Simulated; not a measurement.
**Stack of 1T-SnS2 under 1T-ZnBr2, upper layer turned by 180° in a perpendicular field**

What dipole does a perpendicular field induce in the stack of 1T-SnS2 under 1T-ZnBr2, upper layer turned by 180°, and does the gap follow? A positive field points along +c.

Program: an electronic-structure code. Level of theory: plane-wave DFT, PBE-D3(BJ), built-in PAW. Results are calculated unless marked as measured.

Most raw output is cut from this account.

### Step 1. Starting point

The cell holds 6 atoms: 2 S, 1 Sn, 2 Br and 1 Zn. Cell: a = 3.507 Å, b = 3.507 Å, c = 46.442 Å, α = 90.0°, β = 90.0°, γ = 120.0°. Regions: layer 1: 1T-SnS2, 3 atoms (2 S and 1 Sn); layer 2: 1T-ZnBr2, 3 atoms (2 Br and 1 Zn). Vacuum lies along c.

Structure file:

```cif
data_structure
_symmetry_space_group_name_H-M 'P 1'
_symmetry_Int_Tables_number 1
_cell_length_a 3.5073
_cell_length_b 3.5073
_cell_length_c 46.4418
_cell_angle_alpha 90.000
_cell_angle_beta 90.000
_cell_angle_gamma 120.000
_cell_volume 494.75
loop_
_atom_site_label
_atom_site_type_symbol
_atom_site_fract_x
_atom_site_fract_y
_atom_site_fract_z
_atom_site_occupancy
S1 S 0.66667 0.33333 0.41665 1
Sn2 Sn 0.00000 0.00000 0.43619 1
S3 S 0.33333 0.66667 0.45574 1
Br4 Br 0.66667 0.33333 0.52249 1
Zn5 Zn 0.33333 0.66667 0.55292 1
Br6 Br 0.00000 0.00000 0.58335 1
```

### Step 2. Relaxation

The starting cell is a guess, so the in-plane lattice and the atoms are relaxed first, with the slab cut off from its images along the normal.

File input.yaml:

```yaml
crystal:
  lattice:
    - [3.507297, 0.0, 0.0]
    - [-1.7536485, 3.0374083006, 0.0]
    - [0.0, 0.0, 46.4417996153]
  atoms:
    - { symbol: S, position: [0.6666666667, 0.3333333333, 0.4166505209] }
    - { symbol: Sn, position: [0.0, 0.0, 0.4361929036] }
    - { symbol: S, position: [0.3333333333, 0.6666666667, 0.4557352863] }
    - { symbol: Br, position: [0.6666666667, 0.3333333333, 0.522485499] }
    - { symbol: Zn, position: [0.3333333333, 0.6666666667, 0.552917489] }
    - { symbol: Br, position: [0.0, 0.0, 0.5833494791] }
  periodic: [true, true, false]
kpoints:
  mp_grid: { grid: [12, 12, 1] }
hamiltonian:
  xc: pbe
  dispersion: d3bj
scf:
  occupations: { method: fermi_dirac, width: 0.05 }
  convergence: { dr2_threshold: 1.0e-09 }
relax:
  f_tol: 0.004
  max_steps: 90
  cell: {}
output:
  write_potential: true
  write_density: true
  volumetric_format: npy
```

Command:

```bash
$ dft run input.yaml --threads 2 --pin off --max-ram 3072MiB --backend cpu --events-out ev --progress --plain --runs-dir out
```

It took 11 min on 2 threads of Intel Xeon at 2.50GHz (Skylake/Cascade Lake), shared host; peak memory 0.88 GiB; 16 min of CPU time.

The steps of the relaxation:

| step | energy less that of the first step (eV) | largest force component (eV/Å) | volume (Å³) |
| --- | --- | --- | --- |
| 1 | 0.0000 | 9.5487 | 494.75 |
| 2 | -3.7904 | 5.9826 | 508.12 |
| 3 | -5.6315 | 2.9913 | 514.17 |
| 4 | -6.3054 | 0.8502 | 523.91 |
| 5 | -6.4992 | 0.3137 | 545.51 |
| 6 | -6.5200 | 0.1698 | 547.97 |
| 7 | -6.5259 | 0.0216 | 549.58 |
| 8 | -6.5259 | 0.0058 | 550.19 |
| 9 | -6.5259 | 0.0003 | 549.91 |
| 10* | -6.5305 | 0.0019 | 549.91 |
| 11 | -6.5305 | 0.0001 | 549.48 |
| 12* | -6.5305 | 0.0002 | 549.48 |

Relaxation steps marked * repeat the geometry before them on a plane-wave basis chosen anew for their cell, so energy and pressure can jump there.

The run keeps the 6 symmetry operations that it works with, so distortions that break them were not tested.

| cell as run | before | after | change |
| --- | --- | --- | --- |
| a (Å) | 3.507 | 3.696 | +5.4 % |
| b (Å) | 3.507 | 3.696 | +5.4 % |

The atoms that moved most (Å, along periodic axes as changes of fractional coordinates times the final cell, across vacuum about the mean position):

| atom | dx | dy | dz | length |
| --- | --- | --- | --- | --- |
| S1 | 0.000 | 0.000 | -0.895 | 0.895 |
| Br6 | 0.000 | 0.000 | 0.425 | 0.425 |
| Sn2 | 0.000 | 0.000 | -0.330 | 0.330 |
| Zn5 | 0.000 | 0.000 | 0.328 | 0.328 |
| Br4 | 0.000 | 0.000 | 0.238 | 0.238 |
| S3 | 0.000 | 0.000 | 0.233 | 0.233 |

Final coordinates:

```xyz
6
Lattice="3.6962 0.0000 0.0000 -1.8481 3.2010 0.0000 0.0000 0.0000 46.4418" Properties=species:S:1:pos:R:3
S     1.8481    1.0670   18.4551
Sn    0.0000    0.0000   19.9278
S     0.0000    2.1340   21.3984
Br    1.8481    1.0670   24.5032
Zn    0.0000    2.1340   26.0070
Br    0.0000    0.0000   27.5166
```

The lattice constant a goes from 3.507 to 3.696 Å.

### Step 3. Single point, field 0, start network

A sawtooth potential applies the field, turning back in the middle of the vacuum. With the dipole correction the typed value is the field outside the slab. The induced dipole is small, so the SCF threshold is tight.

The cell differs from the one that the last finished run ended in (c 46.442 → 27.062 Å).

File input.yaml:

```yaml
crystal:
  lattice:
    - [3.6962014657, 0.0, 0.0]
    - [-1.8481007329, 3.2010043668, 0.0]
    - [0.0, 0.0, 27.0615020303]
  atoms:
    - { symbol: S, position: [0.6666666667, 0.3333333333, 0.3325757746] }
    - { symbol: Sn, position: [0.0, 0.0, 0.3869960454] }
    - { symbol: S, position: [0.3333333333, 0.6666666667, 0.4413386709] }
    - { symbol: Br, position: [0.6666666667, 0.3333333333, 0.5560695495] }
    - { symbol: Zn, position: [0.3333333333, 0.6666666667, 0.6116382926] }
    - { symbol: Br, position: [0.0, 0.0, 0.6674242254] }
kpoints:
  mp_grid: { grid: [18, 18, 1] }
  band_path:
    path: [[0, 0, 0], [0.5, 0, 0], [0.33333333, 0.33333333, 0], [0, 0, 0]]
    npoints: 16
hamiltonian:
  xc: pbe
  dispersion: d3bj
scf:
  occupations: { method: fermi_dirac, width: 0.02585 }
  convergence: { dr2_threshold: 1.0e-10 }
efield:
  axis: 3
  dipole_correction: true
  ramp_position: 0.97
  ramp_width: 0.06
  amplitude: 0
output:
  dos: { projected: true, e_range: [-6, 5] }
  write_potential: true
  write_density: true
  volumetric_format: npy
  elf: true
```

Run time: 96 s. Hardware: 2 threads; peak memory 0.8 GiB; 2.8 min of CPU time.

Numbers from this step:

```yaml
gap_on_the_k_mesh: 1.617 eV
dipole_along_the_normal: 0.007994 e·Å
gap_along_the_path: 1.615 eV
smallest_direct_gap_along_the_path: 1.836 eV
step_between_the_vacuum_levels: -0.1223 eV
ionisation_energy_upper_face: 6.718 eV
electron_affinity_upper_face: 5.103 eV
ionisation_energy_lower_face: 6.840 eV
gap_the_smaller_of_path_and_mesh: 1.615 eV
```

Running mean over a fixed 2.7 Å (it still follows the layers) of the planar mean; the ramp of the sawtooth is left out. The electron's electrostatic potential energy less the Fermi level by z:

z (Å), electron's electrostatic potential energy less the Fermi level (eV) and a bar from the least value:
```
      3.5       6.02 ##############################
      4.0       6.02 ##############################
      4.5       6.02 ##############################
      5.0       6.02 ##############################
      5.5       6.01 ##############################
      6.0       5.99 ##############################
      6.5       5.89 ##############################
      7.0       5.41 ############################
      7.5       3.90 ########################
      8.0       1.84 ###################
      8.5      -0.24 ##############
      9.0      -1.92 #########
      9.5      -3.15 ######
     10.0      -3.99 ####
     10.5      -4.17 ###
     11.0      -3.96 ####
     11.5      -3.04 ######
     12.0      -1.83 ##########
     12.5      -0.18 ##############
     13.0       1.42 ##################
     13.5       1.56 ##################
     14.0       0.16 ###############
     14.5      -1.51 ##########
     15.0      -3.19 ######
     15.5      -5.02 #
     16.0      -5.47 
     16.5      -5.01 #
     17.0      -5.34 
     17.5      -5.26 #
     18.0      -3.56 #####
     18.5      -1.73 ##########
     19.0       0.12 ###############
     19.5       2.84 ######################
     20.0       5.05 ###########################
     20.5       5.72 #############################
     21.0       5.86 ##############################
     21.5       5.89 ##############################
     22.0       5.89 ##############################
     22.5       5.89 ##############################
     23.0       5.89 ##############################
     23.5       5.89 ##############################
```

The density of states has structure finer than the step of the table below, so its rows give means over 0.25 eV, whole bins alone (the curve runs from -6 to 2.79 eV). Peaks (eV: height): -5.170: 9.14, -4.730: 8.38, -2.940: 8.08, -1.700: 20.2, -1.340: 13.5, -1.230: 14.7, -0.980: 15.0.

Density of states against energy, zero at the Fermi level of the run, which the smearing sets inside the gap; means over each step:

| energy (eV) | density of states (states/eV a cell) |
| --- | --- |
| -5.75 | 0.990 |
| -5.50 | 0 |
| -5.25 | 3.11 |
| -5.00 | 3.41 |
| -4.75 | 4.17 |
| -4.50 | 3.03 |
| -4.25 | 3.00 |
| -4.00 | 2.77 |
| -3.75 | 2.69 |
| -3.50 | 3.26 |
| -3.25 | 4.12 |
| -3.00 | 6.35 |
| -2.75 | 5.91 |
| -2.50 | 4.53 |
| -2.25 | 3.34 |
| -2.00 | 4.71 |
| -1.75 | 8.77 |
| -1.50 | 5.17 |
| -1.25 | 11.7 |
| -1.00 | 8.25 |
| -0.75 | 0.346 |
| -0.50 | 0 |
| -0.25 | 0 |
| 0.00 | 0 |
| 0.25 | 0 |
| 0.50 | 0 |
| 0.75 | 0.156 |
| 1.00 | 0.788 |
| 1.25 | 0.934 |
| 1.50 | 1.24 |
| 1.75 | 2.42 |
| 2.00 | 2.25 |
| 2.25 | 0.0435 |
| 2.50 | 0.534 |

Projected DOS per atom over height of the atomic layer and energy from the Fermi level. Layers: S Sn S Br Zn Br from below.

Ten even steps from '0' (0.00 states/eV) to '9' (2.65 states/eV), each cell a mean:
```
000010
000000
232000
111000
010000
000000
000000
000000
000000
909303
607707
403809
202404
313505
324505
212302
212202
111202
222202
000444
000000
111000
```
Columns: height of the atomic layer (Å) from 9 to 18.1 (not evenly spaced); rows upwards: energy from the Fermi level (eV) from -5.96 to 2.77.

The electronic bands at the labelled points (eV, zero at the Fermi level of the run, which the smearing sets inside the gap):

| point | band 23 | band 24 | band 25 | band 26 | band 27 | band 28 | band 29 | band 30 |
| --- | --- | --- | --- | --- | --- | --- | --- | --- |
| Γ | -1.02 | -1.02 | -0.93 | -0.93 | 1.54 | 2.86 | 2.99 | 4.58 |
| halfway | -1.82 | -1.14 | -1.11 | -0.88 | 1.73 | 3.39 | 4.11 | 5.30 |
| M | -1.61 | -1.28 | -1.24 | -1.04 | 0.79 | 2.44 | 3.96 | 5.20 |
| halfway | -1.76 | -1.69 | -1.32 | -1.22 | 1.52 | 2.96 | 4.99 | 5.35 |
| K | -1.85 | -1.74 | -1.41 | -1.29 | 1.86 | 3.25 | 5.36 | 5.40 |
| halfway | -1.72 | -1.61 | -1.38 | -0.97 | 2.02 | 3.54 | 4.74 | 5.17 |
| Γ | -1.02 | -1.02 | -0.93 | -0.93 | 1.54 | 2.86 | 2.99 | 4.58 |

ELF in the ca plane at fractional y = 0.000, with atoms of Sn and Br within 0.2 Å of it. It is the smooth field of the valence electrons, not physical close to the nuclei.

Ten even steps from '0' (0.00) to '9' (0.89), each cell a mean:
```
00012210022210000000000027950289863100000000
01123221222321000011211015898899742000000000
23555422234554200145653112689987521000000000
56777532246776400378874211245542100000000000
67887631247887500478985211111000000000000000
57887631247787400478885211122211000000000000
35666532235665300257764112467775310000000000
12334322223432100123331114799998641000000000
00012210122210000000000026973599852100000000
00012200012100000000000037930189863100000000
```
Columns run along c (16.0 Å, from fractional 0.29 to 0.88 of the cell), rows up along a (3.7 Å). Atoms in or near the plane, at fractional coordinates: Sn at (0.39, 0.00), Br at (0.67, 0.00).

Electrostatic potential energy in the ca plane at fractional y = 0.000, with atoms of Sn and Br within 0.2 Å of it. With pseudopotentials it is smooth inside the atoms' cores, unlike the true potential.

Ten even steps from '0' (-32 eV) to '9' (5 eV), each cell a mean:
```
99999999998459973789999999999998400006999999
99999999998634535899999999999998730048999999
99999999998865567889999999999888876789999999
99999999988888888888999998888888889999999999
99999999888888888888999998778877899999999999
99999999988888888888999998888888899999999999
99999999988876678889999999888888888899999999
99999999998753346899999999999998853368999999
99999999998538854789999999999998600017999999
99999999997469983689999999999998300005999999
```
Columns run along c (16.0 Å, from fractional 0.20 to 0.79 of the cell; values clipped at the 3rd and 97th percentile), rows up along a (3.7 Å). Atoms in or near the plane, at fractional coordinates: Sn at (0.39, 0.00), Br at (0.67, 0.00).

Valence density in the ca plane at fractional y = 0.000, with atoms of Sn and Br within 0.2 Å of it. It is the smooth field of the valence electrons, not physical close to the nuclei.

Ten steps, logarithmic in the rise over the least value, from '0' (0 e/Å³) to '9' (15 e/Å³), each cell a mean:
```
00000000000000000000125898521000000000000134
00000000000000000000123565321000000000000123
00000000000000000001122232221100000111111112
00000000000000000011222111222210001122221111
00000000000000000012222111222210001223222111
00000000000000000012222111222210001222221111
00000000000000000011222222222110000122211112
00000000000000000001122444221100000011111123
00000000000000000000124787421000000000000134
00000000000000000000125898521000000000000134
```
Columns run along c (16.0 Å, from fractional 0.06 to 0.66 of the cell), rows up along a (3.7 Å). Atoms in or near the plane, at fractional coordinates: Sn at (0.39, 0.00).

The gap is 1.62 eV, with the valence edge 6.72 eV and the conduction edge 5.10 eV under the upper vacuum level.

### Step 4. Atoms held, field 0.1 V/Å

Changes to input.yaml since step 3:

```diff
@@ -26,7 +26,6 @@
   dipole_correction: true
-  ramp_position: 0.97
-  ramp_width: 0.06
-  amplitude: 0
+  ramp_position: 0.9594
+  ramp_width: 0.0868
+  amplitude: 0.1
 output:
-  dos: { projected: true, e_range: [-6, 5] }
   write_potential: true
@@ -34,2 +33 @@
   volumetric_format: npy
-  elf: true
```

Elapsed: 1.7 min, on 2 threads; peak memory 0.78 GiB; 3.1 min of CPU time.

The dipole is 0.0699 e·Å, 0.0619 e·Å from its value without field, and the gap 1.603 eV.

### Step 5. Single point, field -0.1 V/Å

Changes to input.yaml since step 4:

```diff
@@ -28,3 +28,3 @@
   ramp_width: 0.0868
-  amplitude: 0.1
+  amplitude: -0.1
 output:
```

Run time: 89 s. Hardware: 2 threads; peak memory 0.77 GiB.

The dipole is -0.0538 e·Å, -0.0618 e·Å from its value without field, and the gap 1.617 eV.

### Step 6. Response, atoms held

This step: plane-wave DFT, PBE-D3(BJ), built-in PAW; response to a field along the normal, atoms held.

The dipoles give the slope, and the difference of two potentials shows where the field is screened.

This step gave:

| Quantity | Value |
| --- | --- |
| equivalent conductor thickness p/(ε₀AE) | 9.461 Å |
| distance between the outer atoms | 9.062 Å |

Dipole of the cell against applied field:

| applied field (V/Å) | dipole of the cell (e·Å) |
| --- | --- |
| -0.1000 | -0.0538 |
| 0.0000 | 0.00799 |
| 0.1000 | 0.0699 |

Local field over the applied field, running mean. From the potentials at -0.1 and 0.1 V/Å; running mean over 2.8 Å. Table of local field over applied field by z:

| z (Å) | local field over applied field |
| --- | --- |
| 4.5 | 0.999 |
| 5.0 | 0.997 |
| 5.5 | 0.990 |
| 6.0 | 0.970 |
| 6.5 | 0.920 |
| 7.0 | 0.819 |
| 7.5 | 0.676 |
| 8.0 | 0.513 |
| 8.5 | 0.351 |
| 9.0 | 0.218 |
| 9.5 | 0.127 |
| 10.0 | 0.0777 |
| 10.5 | 0.0625 |
| 11.0 | 0.0799 |
| 11.5 | 0.128 |
| 12.0 | 0.201 |
| 12.5 | 0.283 |
| 13.0 | 0.344 |
| 13.5 | 0.363 |
| 14.0 | 0.343 |
| 14.5 | 0.285 |
| 15.0 | 0.219 |
| 15.5 | 0.171 |
| 16.0 | 0.146 |
| 16.5 | 0.135 |
| 17.0 | 0.144 |
| 17.5 | 0.171 |
| 18.0 | 0.231 |
| 18.5 | 0.338 |
| 19.0 | 0.486 |
| 19.5 | 0.646 |
| 20.0 | 0.794 |
| 20.5 | 0.906 |
| 21.0 | 0.965 |
| 21.5 | 0.988 |
| 22.0 | 0.996 |
| 22.5 | 0.999 |

The induced electron density oscillates, so the rows of the table below give means over windows of 2.96 Å about each position, cut where the curve ends. Its maxima inside the range that stand out by 2 % of the span (Å: e/Å³ per V/Å): 8.0: 0.00354, 11.0: 9.5e-4, 14.2: 0.00269, 17.2: 0.00151. Its minima: 9.9: -9.5e-4, 12.7: -0.00269, 15.9: -0.00152, 19.0: -0.00367.

Electrons, planar mean, per unit field. Induced electron density against z; means over each step:

| z (Å) | induced electron density (e/Å³ per V/Å) |
| --- | --- |
| 5.57 | 1.6e-4 |
| 8.53 | 0.00157 |
| 11.49 | -7.2e-4 |
| 14.45 | 6.1e-4 |
| 17.41 | -4.7e-4 |
| 20.37 | -0.00114 |

The smaller of the gaps on the path and on the k-mesh, counted as 0 under 0.03 eV. The gap by applied field:

| applied field (V/Å) | gap (eV) |
| --- | --- |
| -0.1000 | 1.62 |
| 0.0000 | 1.62 |
| 0.1000 | 1.60 |

By hand: between -0.1 and 0.1 V/Å the dipole changes by 0.1237 e·Å, a slope of 0.6186 e·Å²/V. A perfect conductor of thickness t has p = ε₀AEt, so t = 180.95 × 0.6186 / 11.832 = 9.46 Å (e/ε₀ = 180.95 V·Å, A in Å²).

The induced dipole is that of a conductor 9.46 Å thick.

### Step 7. Outcome

| Item | Value |
| --- | --- |
| gap without field | 1.62 eV |
| ionisation energy, upper face | 6.72 eV |
| electron affinity, upper face | 5.10 eV |
| step between the vacuum levels | -0.122 eV |
| equivalent conductor thickness, atoms held | 9.46 Å |

The induced dipole equals that of a perfect conductor 9.46 Å thick, while the outer atoms lie 9.06 Å apart; an out-of-plane ε follows only once a thickness t is chosen, by 1 − 1/ε = 9.46 Å / t. The two faces differ: the vacuum level above lies 0.12 eV lower than the one below. The gap goes from 1.62 eV to 1.62 eV at -0.1 V/Å. Semilocal functionals give gaps that are too small, and excitons are not included. Spin-orbit coupling is left out, which matters for the bands of elements this heavy.

[Logs are printed without paths, hosts, clocks, repeated set-up lines and the standing remarks that a program may print on its own settings, such as how far it seeks lower states.]

[Hosts, paths, dates, database ids (printed as entryN), source tags and the programs' standing remarks are cut or masked in the printed files.]

[Maps of the electrostatic potential energy from the program leave out the sawtooth potential of an applied field or a dipole correction, so their vacuum need not be flat; planar profiles and work functions include it.]

[The density of states shown here was stored with 400 of the rows of the run's finer table, so its peaks can read low, often by over a quarter, or be missed, and its means over a window can be off by a tenth or more.]
